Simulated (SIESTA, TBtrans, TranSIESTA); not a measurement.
**Green-function transport: 7 atomic layers of CdS(001), S-terminated, between Au(100) leads (relaxed at zero bias, lead layers held)**

Which level of theory is enough for the transmission of 7 atomic layers of CdS(001), S-terminated, between Au(100) leads (relaxed at zero bias, lead layers held)? The current runs along the third cell vector; the first and last atoms are layers of the leads.

Calculated with SIESTA 5.4.2, TranSIESTA 5.4.2 and TBtrans 5.4.2; PBE, numerical atomic orbitals (DZP), PseudoDojo norm-conserving files converted to PSML; other levels are named step by step, in the first sound run; inputs show where later runs differ.

Most raw output is cut from this account.

## 1. Set-up

The cell holds 33 atoms: 26 Au, 4 S and 3 Cd. Cell: a = 4.170 Å, b = 4.170 Å, c = 36.710 Å, α = 90.0°, β = 90.0°, γ = 90.0°. Regions: left electrode layer, 8 atoms (8 Au); scattering region, 17 atoms (10 Au, 4 S and 3 Cd); right electrode layer, 8 atoms (8 Au). The structure's axis is c.

## 2. Relaxation with the leads held

Contact distances set the coupling to the leads, so they are relaxed before any transport step; the lead layers are held so that they stay copies of the electrode cell.

File RELAX.fdf:

```
SystemLabel RELAX
NumberOfAtoms 33
NumberOfSpecies 3
%block ChemicalSpeciesLabel
  1 79 Au
  2 16 S
  3 48 Cd
%endblock ChemicalSpeciesLabel
LatticeConstant 1.0 Ang
%block LatticeVectors
  4.170000 0.000000 0.000000
  0.000000 4.170000 0.000000
  0.000000 0.000000 36.710092
%endblock LatticeVectors
AtomicCoordinatesFormat Ang
%block AtomicCoordinatesAndAtomicSpecies
  0.000000 0.000000 1.042500 1
  2.085000 2.085000 1.042500 1
  2.085000 0.000000 3.127500 1
  0.000000 2.085000 3.127500 1
  0.000000 0.000000 5.212500 1
  2.085000 2.085000 5.212500 1
  2.085000 0.000000 7.297500 1
  0.000000 2.085000 7.297500 1
  0.000000 0.000000 9.382500 1
  2.085000 2.085000 9.382500 1
  2.085000 0.000000 11.467500 1
  0.000000 2.085000 11.467500 1
  0.000000 0.000000 12.828704 2
  2.085000 0.000000 14.323318 3
  2.085000 2.085000 15.817932 2
  0.000000 2.085000 17.312546 3
  0.000000 0.000000 18.807160 2
  2.085000 0.000000 20.301774 3
  2.085000 2.085000 21.796388 2
  2.085000 0.000000 23.157592 1
  0.000000 2.085000 23.157592 1
  0.000000 0.000000 25.242592 1
  2.085000 2.085000 25.242592 1
  2.085000 0.000000 27.327592 1
  0.000000 2.085000 27.327592 1
  0.000000 0.000000 29.412592 1
  2.085000 2.085000 29.412592 1
  2.085000 0.000000 31.497592 1
  0.000000 2.085000 31.497592 1
  0.000000 0.000000 33.582592 1
  2.085000 2.085000 33.582592 1
  2.085000 0.000000 35.667592 1
  0.000000 2.085000 35.667592 1
%endblock AtomicCoordinatesAndAtomicSpecies
XC.Functional GGA
XC.Authors PBE
PAO.BasisSize DZP
PAO.EnergyShift 0.01 Ry
PAO.SplitNorm 0.15
Mesh.Cutoff 250 Ry
ElectronicTemperature 800 K
Spin non-polarized
MaxSCFIterations 70
SCF.MustConverge true
SCF.DM.Tolerance 0.001
SCF.H.Tolerance 0.01 eV
SCF.Mixer.Method Pulay
SCF.Mixer.Weight 0.05
SCF.Mixer.History 10
WriteMullikenPop 1
%block kgrid.MonkhorstPack
  4 0 0 0.0
  0 4 0 0.0
  0 0 1 0.0
%endblock kgrid.MonkhorstPack
Diag.ParallelOverK true
MD.TypeOfRun Broyden
MD.Steps 16
MD.MaxForceTol 0.08 eV/Ang
MD.MaxDispl 0.15 Ang
Geometry.Must.Converge false
WriteForces true
WriteMDXmol true
%block Geometry.Constraints
  atom [1 -- 8]
  atom [26 -- 33]
%endblock Geometry.Constraints
```

Command:

```sh
OMP_NUM_THREADS=1 mpirun -n 4 siesta RELAX.fdf > relax.out
```

Elapsed: 5.5 min, on 4 MPI ranks of Arm Neoverse V1, shared host; peak memory 1.1 GiB.

Relaxation path:

```
step  energy less that of the first step (eV)
   1                                   0.0000
   2                                  -0.2988
   3                                  -0.8646
   4                                  -0.8800
   5                                  -0.9716
   6                                  -0.9834
```

The atoms that moved most (Å):

```
atom     dx     dy      dz  length
Au20  0.000  0.000   0.245   0.245
Au11  0.000  0.000  -0.240   0.240
 S13  0.000  0.000   0.209   0.209
 S19  0.000  0.000  -0.206   0.206
Cd18  0.000  0.000  -0.162   0.162
Cd14  0.000  0.000   0.161   0.161
Au22  0.000  0.000   0.094   0.094
Au23  0.000  0.000   0.089   0.089
```

Final coordinates:

```xyz
33
Lattice="4.1700 0.0000 0.0000 0.0000 4.1700 0.0000 0.0000 0.0000 36.7101" Properties=species:S:1:pos:R:3 pbc="T T T"
Au    0.0000    0.0000    1.0425
Au    2.0850    2.0850    1.0425
Au    2.0850    0.0000    3.1275
Au    0.0000    2.0850    3.1275
Au    0.0000    0.0000    5.2125
Au    2.0850    2.0850    5.2125
Au    2.0850    0.0000    7.2975
Au    0.0000    2.0850    7.2975
Au    0.0000    0.0000    9.3062
Au    2.0850    2.0850    9.3004
Au    2.0850    0.0000   11.2272
Au    0.0000    2.0850   11.4061
S     0.0000    0.0000   13.0374
Cd    2.0850    0.0000   14.4847
S     2.0850    2.0850   15.8980
Cd    0.0000    2.0850   17.3122
S     0.0000    0.0000   18.7265
Cd    2.0850    0.0000   20.1403
S     2.0850    2.0850   21.5899
Au    2.0850    0.0000   23.4028
Au    0.0000    2.0850   23.2246
Au    0.0000    0.0000   25.3371
Au    2.0850    2.0850   25.3313
Au    2.0850    0.0000   27.3683
Au    0.0000    2.0850   27.3710
Au    0.0000    0.0000   29.4126
Au    2.0850    2.0850   29.4126
Au    2.0850    0.0000   31.4976
Au    0.0000    2.0850   31.4976
Au    0.0000    0.0000   33.5826
Au    2.0850    2.0850   33.5826
Au    2.0850    0.0000   35.6676
Au    0.0000    2.0850   35.6676
```

This step gave:

- free energy: -120328.9992 eV
- Fermi energy: -1.965 eV
- orbitals: 603
- largest force component on a free atom: 0.06572 eV/Å
- geometry steps: 7

The path lists 6 of the run's 7 geometries; the energy of the last one is missing from the table. From the first geometry to the last the energy changes by -0.987 eV.

## 3. Bulk run of the lead

This step: PBE, numerical atomic orbitals (DZP), PseudoDojo norm-conserving files converted to PSML; periodic bulk run (SIESTA 5.4.2).

System of this step: principal layer of the lead. Symmetry: Fm-3m, No. 225, cubic system. The conventional cell has a = 4.170 Å, b = 4.170 Å, c = 4.170 Å, α = 90.00°, β = 90.00°, γ = 90.00°. Nearest to Au lie 12 Au at 2.95 Å.

The half-infinite leads enter through self-energies, which come from the Hamiltonian of one bulk principal layer. This run also gives the lead's Fermi level, to which the junction is matched.

File ELEC.fdf:

```
SystemLabel ELEC
NumberOfAtoms 8
NumberOfSpecies 3
%block ChemicalSpeciesLabel
  1 79 Au
  2 16 S
  3 48 Cd
%endblock ChemicalSpeciesLabel
LatticeConstant 1.0 Ang
%block LatticeVectors
  4.170000 0.000000 0.000000
  0.000000 4.170000 0.000000
  0.000000 0.000000 8.340000
%endblock LatticeVectors
AtomicCoordinatesFormat Ang
%block AtomicCoordinatesAndAtomicSpecies
  0.000000 0.000000 1.042500 1
  2.085000 2.085000 1.042500 1
  2.085000 0.000000 3.127500 1
  0.000000 2.085000 3.127500 1
  0.000000 0.000000 5.212500 1
  2.085000 2.085000 5.212500 1
  2.085000 0.000000 7.297500 1
  0.000000 2.085000 7.297500 1
%endblock AtomicCoordinatesAndAtomicSpecies
XC.Functional GGA
XC.Authors PBE
PAO.BasisSize DZP
PAO.EnergyShift 0.01 Ry
PAO.SplitNorm 0.15
Mesh.Cutoff 300 Ry
ElectronicTemperature 300 K
Spin non-polarized
MaxSCFIterations 200
SCF.MustConverge true
SCF.DM.Tolerance 0.0001
SCF.H.Tolerance 0.001 eV
SCF.Mixer.Method Pulay
SCF.Mixer.Weight 0.05
SCF.Mixer.History 10
WriteMullikenPop 1
%block kgrid.MonkhorstPack
  6 0 0 0.0
  0 6 0 0.0
  0 0 12 0.0
%endblock kgrid.MonkhorstPack
Diag.ParallelOverK true
TS.HS.Save true
TS.DE.Save true
```

Command:

```sh
OMP_NUM_THREADS=1 mpirun -n 4 siesta ELEC.fdf > dzp.lead.out
```

Elapsed: 21 s, on 4 MPI ranks; peak memory 0.78 GiB.

This step gave:

```yaml
free_energy: -32251.8585 eV
fermi_energy: -1.556 eV
orbitals: 152
largest_coupling_past_the_next_principal_layer: 0 eV
```

SIESTA lists orbital radii in bohr. The longest on the lead's atoms, 6.13 bohr, is 3.24 Å, so two such orbitals overlap up to 6.49 Å; the nearest atoms of layers two apart are 10.63 Å apart. The projectors of the pseudopotentials let the Hamiltonian reach a little farther than the overlap.

The open system couples each principal layer to its neighbours alone. The stored Hamiltonian has no element past the next layer.

## 4. Self-consistent junction, 0 V

This step: PBE, numerical atomic orbitals (DZP), PseudoDojo norm-conserving files converted to PSML; open system by non-equilibrium Green functions (TranSIESTA 5.4.2).

System of this step: 7 atomic layers of CdS(001), S-terminated, between Au(100) leads as built, then relaxed. The cell holds 33 atoms: 26 Au, 4 S and 3 Cd. Its edges and angles: a = 4.170 Å, b = 4.170 Å, c = 36.710 Å, α = 90.0°, β = 90.0°, γ = 90.0°. Regions: left electrode layer, 8 atoms (8 Au); scattering region, 17 atoms (10 Au, 4 S and 3 Cd); right electrode layer, 8 atoms (8 Au). The structure's axis is c.

Now the junction itself. A periodic cycle gives a start, then the density is found from Green functions with open boundaries, summed on a complex contour that starts below the deepest valence shell.

File DEV.fdf:

```
SystemLabel DEV
NumberOfAtoms 33
NumberOfSpecies 3
%block ChemicalSpeciesLabel
  1 79 Au
  2 16 S
  3 48 Cd
%endblock ChemicalSpeciesLabel
LatticeConstant 1.0 Ang
%block LatticeVectors
  4.170000 0.000000 0.000000
  0.000000 4.170000 0.000000
  0.000000 0.000000 36.710092
%endblock LatticeVectors
AtomicCoordinatesFormat Ang
%block AtomicCoordinatesAndAtomicSpecies
  0.000000 0.000000 1.042500 1
  2.085000 2.085000 1.042500 1
  2.085000 0.000000 3.127500 1
  0.000000 2.085000 3.127500 1
  0.000000 0.000000 5.212500 1
  2.085000 2.085000 5.212500 1
  2.085000 0.000000 7.297500 1
  0.000000 2.085000 7.297500 1
  -0.000000 -0.000000 9.306216 1
  2.085000 2.085000 9.300360 1
  2.085000 0.000000 11.227250 1
  -0.000000 2.085000 11.406106 1
  0.000000 0.000000 13.037435 2
  2.085000 0.000000 14.484714 3
  2.085000 2.085000 15.897964 2
  0.000000 2.085000 17.312181 3
  0.000000 -0.000000 18.726483 2
  2.085000 -0.000000 20.140274 3
  2.085000 2.085000 21.589938 2
  2.085000 -0.000000 23.402805 1
  -0.000000 2.085000 23.224601 1
  0.000000 -0.000000 25.337054 1
  2.085000 2.085000 25.331319 1
  2.085000 -0.000000 27.368304 1
  0.000000 2.085000 27.371021 1
  0.000000 0.000000 29.412592 1
  2.085000 2.085000 29.412592 1
  2.085000 0.000000 31.497592 1
  0.000000 2.085000 31.497592 1
  0.000000 0.000000 33.582592 1
  2.085000 2.085000 33.582592 1
  2.085000 0.000000 35.667592 1
  0.000000 2.085000 35.667592 1
%endblock AtomicCoordinatesAndAtomicSpecies
XC.Functional GGA
XC.Authors PBE
PAO.BasisSize DZP
PAO.EnergyShift 0.01 Ry
PAO.SplitNorm 0.15
Mesh.Cutoff 300 Ry
ElectronicTemperature 300 K
Spin non-polarized
MaxSCFIterations 200
SCF.MustConverge true
SCF.DM.Tolerance 0.002
SCF.H.Tolerance 0.03 eV
TS.SCF.DM.Tolerance 0.0001
TS.SCF.H.Tolerance 2.205e-04 Ry
SCF.Mixer.Method Pulay
SCF.Mixer.Weight 0.05
SCF.Mixer.History 10
WriteMullikenPop 1
%block kgrid.MonkhorstPack
  6 0 0 0.0
  0 6 0 0.0
  0 0 2 0.0
%endblock kgrid.MonkhorstPack
%block TS.Elecs
  Left
  Right
%endblock TS.Elecs
%block TS.Elec.Left
  HS ELEC.TSHS
  DM-init bulk
  chemical-potential Left
  semi-inf-direction -A3
  electrode-position 1
  bulk true
  Eta 0.0001 eV
  Out-of-core true
  tbt.Out-of-core false
%endblock TS.Elec.Left
%block TS.Elec.Right
  HS ELEC.TSHS
  DM-init bulk
  chemical-potential Right
  semi-inf-direction +A3
  electrode-position end -1
  bulk true
  Eta 0.0001 eV
  Out-of-core true
  tbt.Out-of-core false
%endblock TS.Elec.Right
%block TS.ChemPots
  Left
  Right
%endblock TS.ChemPots
%block TS.ChemPot.Left
  mu V/2
  contour.eq
    begin
      C-Left
      T-Left
    end
%endblock TS.ChemPot.Left
%block TS.Contour.C-Left
  part circle
  from -130.0 eV + V/2 to -10 kT + V/2
  points 40
  method g-legendre
%endblock TS.Contour.C-Left
%block TS.Contour.T-Left
  part tail
  from prev to inf
  points 10
  method g-fermi
%endblock TS.Contour.T-Left
%block TS.ChemPot.Right
  mu -V/2
  contour.eq
    begin
      C-Right
      T-Right
    end
%endblock TS.ChemPot.Right
%block TS.Contour.C-Right
  part circle
  from -130.0 eV - V/2 to -10 kT - V/2
  points 40
  method g-legendre
%endblock TS.Contour.C-Right
%block TS.Contour.T-Right
  part tail
  from prev to inf
  points 10
  method g-fermi
%endblock TS.Contour.T-Right
TS.Elecs.Neglect.Principal true
TS.Contours.Eq.Pole 2.5 eV
%block TS.Contours.nEq
  neq
%endblock TS.Contours.nEq
%block TS.Contour.nEq.neq
  part line
  from -|V|/2 - 5 kT to |V|/2 + 5 kT
  delta 0.02 eV
  method mid-rule
%endblock TS.Contour.nEq.neq
Diag.ParallelOverK true
SaveElectrostaticPotential true
DM.UseSaveDM true
SolutionMethod transiesta
TS.Voltage 0 eV
TS.SCF.dQ.Converge false
TS.Contours.nEq.Eta 0.005 eV
```

Command:

```sh
OMP_NUM_THREADS=1 mpirun -n 4 siesta DEV.fdf > dzp.scf0.out
```

Run time: 7.6 min. Hardware: 4 MPI ranks; peak memory 1.2 GiB.

Numbers from this step:

```
orbitals                         : 603
excess charge of the open region : 0.0513 e
```

The open region is not held to a fixed charge; it ends 0.051 electron over neutrality, which can shift levels.

## 5. Transmission at zero bias

This step: PBE, numerical atomic orbitals (DZP), PseudoDojo norm-conserving files converted to PSML; open system by non-equilibrium Green functions (TBtrans 5.4.2).

With the Hamiltonian fixed, the transmission follows on an energy grid along the real axis; no further self-consistency is needed.

File TBT.fdf:

```
TS.Voltage 0 eV
%block TBT.k
  12 0 0 0.0
  0 12 0 0.0
  0 0 1 0.0
%endblock TBT.k
%block TBT.Contour.line
  from -0.62 eV to 0.62 eV
  delta 0.04 eV
  method mid-rule
%endblock TBT.Contour.line
TBT.T.Bulk true
TBT.DOS.Gf true
TBT.T.Eig 0
TBT.Elecs.Eta 0.0001 eV
%include DEV.fdf
```

Command:

```sh
OMP_NUM_THREADS=1 mpirun -n 4 tbtrans TBT.fdf > dzp.tbt0.out
```

The job ended after 3.9 min (4 MPI ranks; peak memory 0.21 GiB).

This step gave:

| Item | Value |
| --- | --- |
| transmission at the Fermi level | 0.01883 |
| open channels of the lead | 1.923 |
| conductance | 0.01886 G₀ |
| conductance per area | 8.40e12 S/m² |
| thermopower | -3.901 μV/K |

One spin. Table of transmission by energy, zero at the Fermi level:

```
energy (eV)  transmission
     -0.600        0.0244
     -0.560        0.0258
     -0.480        0.0203
     -0.440        0.0191
     -0.360        0.0182
     -0.320        0.0179
     -0.240        0.0176
     -0.200        0.0176
     -0.160        0.0176
     -0.080        0.0181
     -0.040        0.0185
      0.000        0.0188
      0.040        0.0192
      0.080        0.0197
      0.160        0.0208
      0.200        0.0215
      0.240        0.0222
      0.320        0.0238
      0.360        0.0248
      0.440        0.0269
      0.480        0.0281
      0.560        0.0308
      0.600        0.0324
```

At the mean Fermi level; k in fractions of b1, b2. Transmission by k, the first 40 of 74 rows:

```
      k1       k2    weight         t
 -0.4167        0   0.01389   0.05014
 -0.3333        0   0.01389   0.03808
   -0.25        0   0.01389   0.04395
 -0.1667        0   0.01389   0.06411
-0.08333        0   0.01389     0.147
       0        0  0.006944    0.3085
     0.5        0  0.006944   0.05327
 -0.4167  0.08333   0.01389   0.02264
 -0.3333  0.08333   0.01389    0.0184
   -0.25  0.08333   0.01389    0.0172
 -0.1667  0.08333   0.01389   0.01008
-0.08333  0.08333   0.01389   0.05422
       0  0.08333   0.01389    0.1456
 0.08333  0.08333   0.01389   0.05422
  0.1667  0.08333   0.01389   0.01008
    0.25  0.08333   0.01389    0.0172
  0.3333  0.08333   0.01389    0.0184
  0.4167  0.08333   0.01389   0.02264
     0.5  0.08333   0.01389   0.02254
 -0.4167   0.1667   0.01389  0.002052
 -0.3333   0.1667   0.01389  0.001936
   -0.25   0.1667   0.01389  0.001133
 -0.1667   0.1667   0.01389   1.90e-4
-0.08333   0.1667   0.01389   0.01184
       0   0.1667   0.01389   0.07349
 0.08333   0.1667   0.01389   0.01184
  0.1667   0.1667   0.01389   1.90e-4
    0.25   0.1667   0.01389  0.001133
  0.3333   0.1667   0.01389  0.001936
  0.4167   0.1667   0.01389  0.002052
     0.5   0.1667   0.01389  0.001678
 -0.4167     0.25   0.01389   3.70e-4
 -0.3333     0.25   0.01389   3.82e-4
   -0.25     0.25   0.01389   1.42e-4
 -0.1667     0.25   0.01389   0.00125
-0.08333     0.25   0.01389   0.01581
       0     0.25   0.01389   0.04043
 0.08333     0.25   0.01389   0.01581
  0.1667     0.25   0.01389   0.00125
    0.25     0.25   0.01389   1.42e-4
```

Mulliken DOS an atom, one spin over height of the atomic layer and energy from the Fermi level.

Ten even steps from '0' (0.011 states/eV) to '9' (0.440 states/eV), each cell a mean:
```
221000001223
221000001223
221000001223
321000001234
221000001234
221000001223
222000002222
222000002222
222000002222
222000002223
432000002223
322000002223
222000002223
222000002222
222000002233
222000002334
222000002222
222000002232
222000002222
233000003222
248000005322
359000009522
```
Columns: height of the atomic layer (Å) from 9.30 to 27.4 (not evenly spaced); rows upwards: energy from the Fermi level (eV) from -0.6 to 0.6.

One spin. The open channels of the lead by energy, zero at the Fermi level:

```
energy (eV)  open channels of the lead
     -0.600                       1.70
     -0.560                       1.70
     -0.520                       1.76
     -0.480                       1.76
     -0.440                       1.78
     -0.400                       1.78
     -0.360                       1.78
     -0.320                       1.76
     -0.280                       1.81
     -0.240                       1.81
     -0.200                       1.81
     -0.160                       1.81
     -0.120                       1.87
     -0.080                       1.92
     -0.040                       1.92
      0.000                       1.92
      0.040                       1.92
      0.080                       1.87
      0.120                       1.87
      0.160                       1.92
      0.200                       1.92
      0.240                       1.92
      0.280                       1.92
      0.320                       1.98
      0.360                       1.98
      0.400                       1.98
      0.440                       1.98
      0.480                       1.92
      0.520                       1.92
      0.560                       1.98
      0.600                       1.98
```

One spin; device region. The density of states, device by energy, zero at the Fermi level; read off at these points:

```
energy (eV)  density of states, device (states/eV)
     -0.600                                   2.86
     -0.560                                   2.82
     -0.520                                   2.01
     -0.480                                   1.76
     -0.440                                   1.70
     -0.400                                   1.68
     -0.360                                   1.73
     -0.320                                   1.55
     -0.280                                   1.71
     -0.240                                   1.99
     -0.200                                   1.68
     -0.160                                   1.63
     -0.120                                   1.64
     -0.080                                   1.67
     -0.040                                   1.70
      0.000                                   1.75
      0.040                                   1.95
      0.080                                   1.56
      0.120                                   1.54
      0.160                                   1.54
      0.200                                   1.55
      0.240                                   1.56
      0.280                                   1.56
      0.320                                   1.67
      0.360                                   1.75
      0.400                                   1.78
      0.440                                   1.80
      0.480                                   1.57
      0.520                                   1.55
      0.560                                   1.59
      0.600                                   1.59
```

The conductance is 0.0189 G0. The thermopower is negative, since T(E) rises through the Fermi level. By hand: With G0 = 2e²/h = 77.48 µS, G = 0.0189 × 77.48 µS = 1.46 µS, a resistance of 684 kΩ a cell. Mott's formula S = −(π²k²T/3e) d ln T/dE has the factor 7.33 µV/K × eV at 300 K; T(−0.05 eV) = 0.01837 and T(+0.05 eV) = 0.01936 give a slope of 0.526 per eV and S ≈ -3.85 µV/K, against -3.90 from the full integral. Per area that is a resistance of 0.119 Ω µm². The largest transmission lies at normal incidence, 0.31.

## 6. Self-consistent junction, 0 V, case periodic cell

This step: PBE, numerical atomic orbitals (DZP), PseudoDojo norm-conserving files converted to PSML; periodic run of the junction (SIESTA 5.4.2).

Changed here: periodic cell. A periodic run needs no contour and no self-energies in its cycle; at zero bias it agrees with the open one where the leads screen well.

DEV.fdf, as its differences from that of step 4:

```diff
@@ -60,6 +60,4 @@
 SCF.MustConverge true
-SCF.DM.Tolerance 0.002
-SCF.H.Tolerance 0.03 eV
-TS.SCF.DM.Tolerance 0.0001
-TS.SCF.H.Tolerance 2.205e-04 Ry
+SCF.DM.Tolerance 0.0001
+SCF.H.Tolerance 0.001 eV
 SCF.Mixer.Method Pulay
@@ -157,5 +155,3 @@
 DM.UseSaveDM true
-SolutionMethod transiesta
-TS.Voltage 0 eV
-TS.SCF.dQ.Converge false
-TS.Contours.nEq.Eta 0.005 eV
+SolutionMethod diagon
+TS.HS.Save true
```

Command:

```sh
OMP_NUM_THREADS=1 mpirun -n 4 siesta DEV.fdf > periodic.scf0.out
```

The job ended after 4.7 min (4 MPI ranks; peak memory 1.2 GiB).

Counted from each run's Fermi level, the end layer's on-site energies lie 0.018 eV from those of the bulk electrode, a small step on average.

[end of part 1 of 2]

[Logs are printed without paths, hosts, clocks, repeated set-up lines and the standing remarks that a program may print on its own settings, such as how far it seeks lower states.]

[Hosts, paths, dates, database ids (printed as entryN), source tags and the programs' standing remarks are cut or masked in the printed files.]
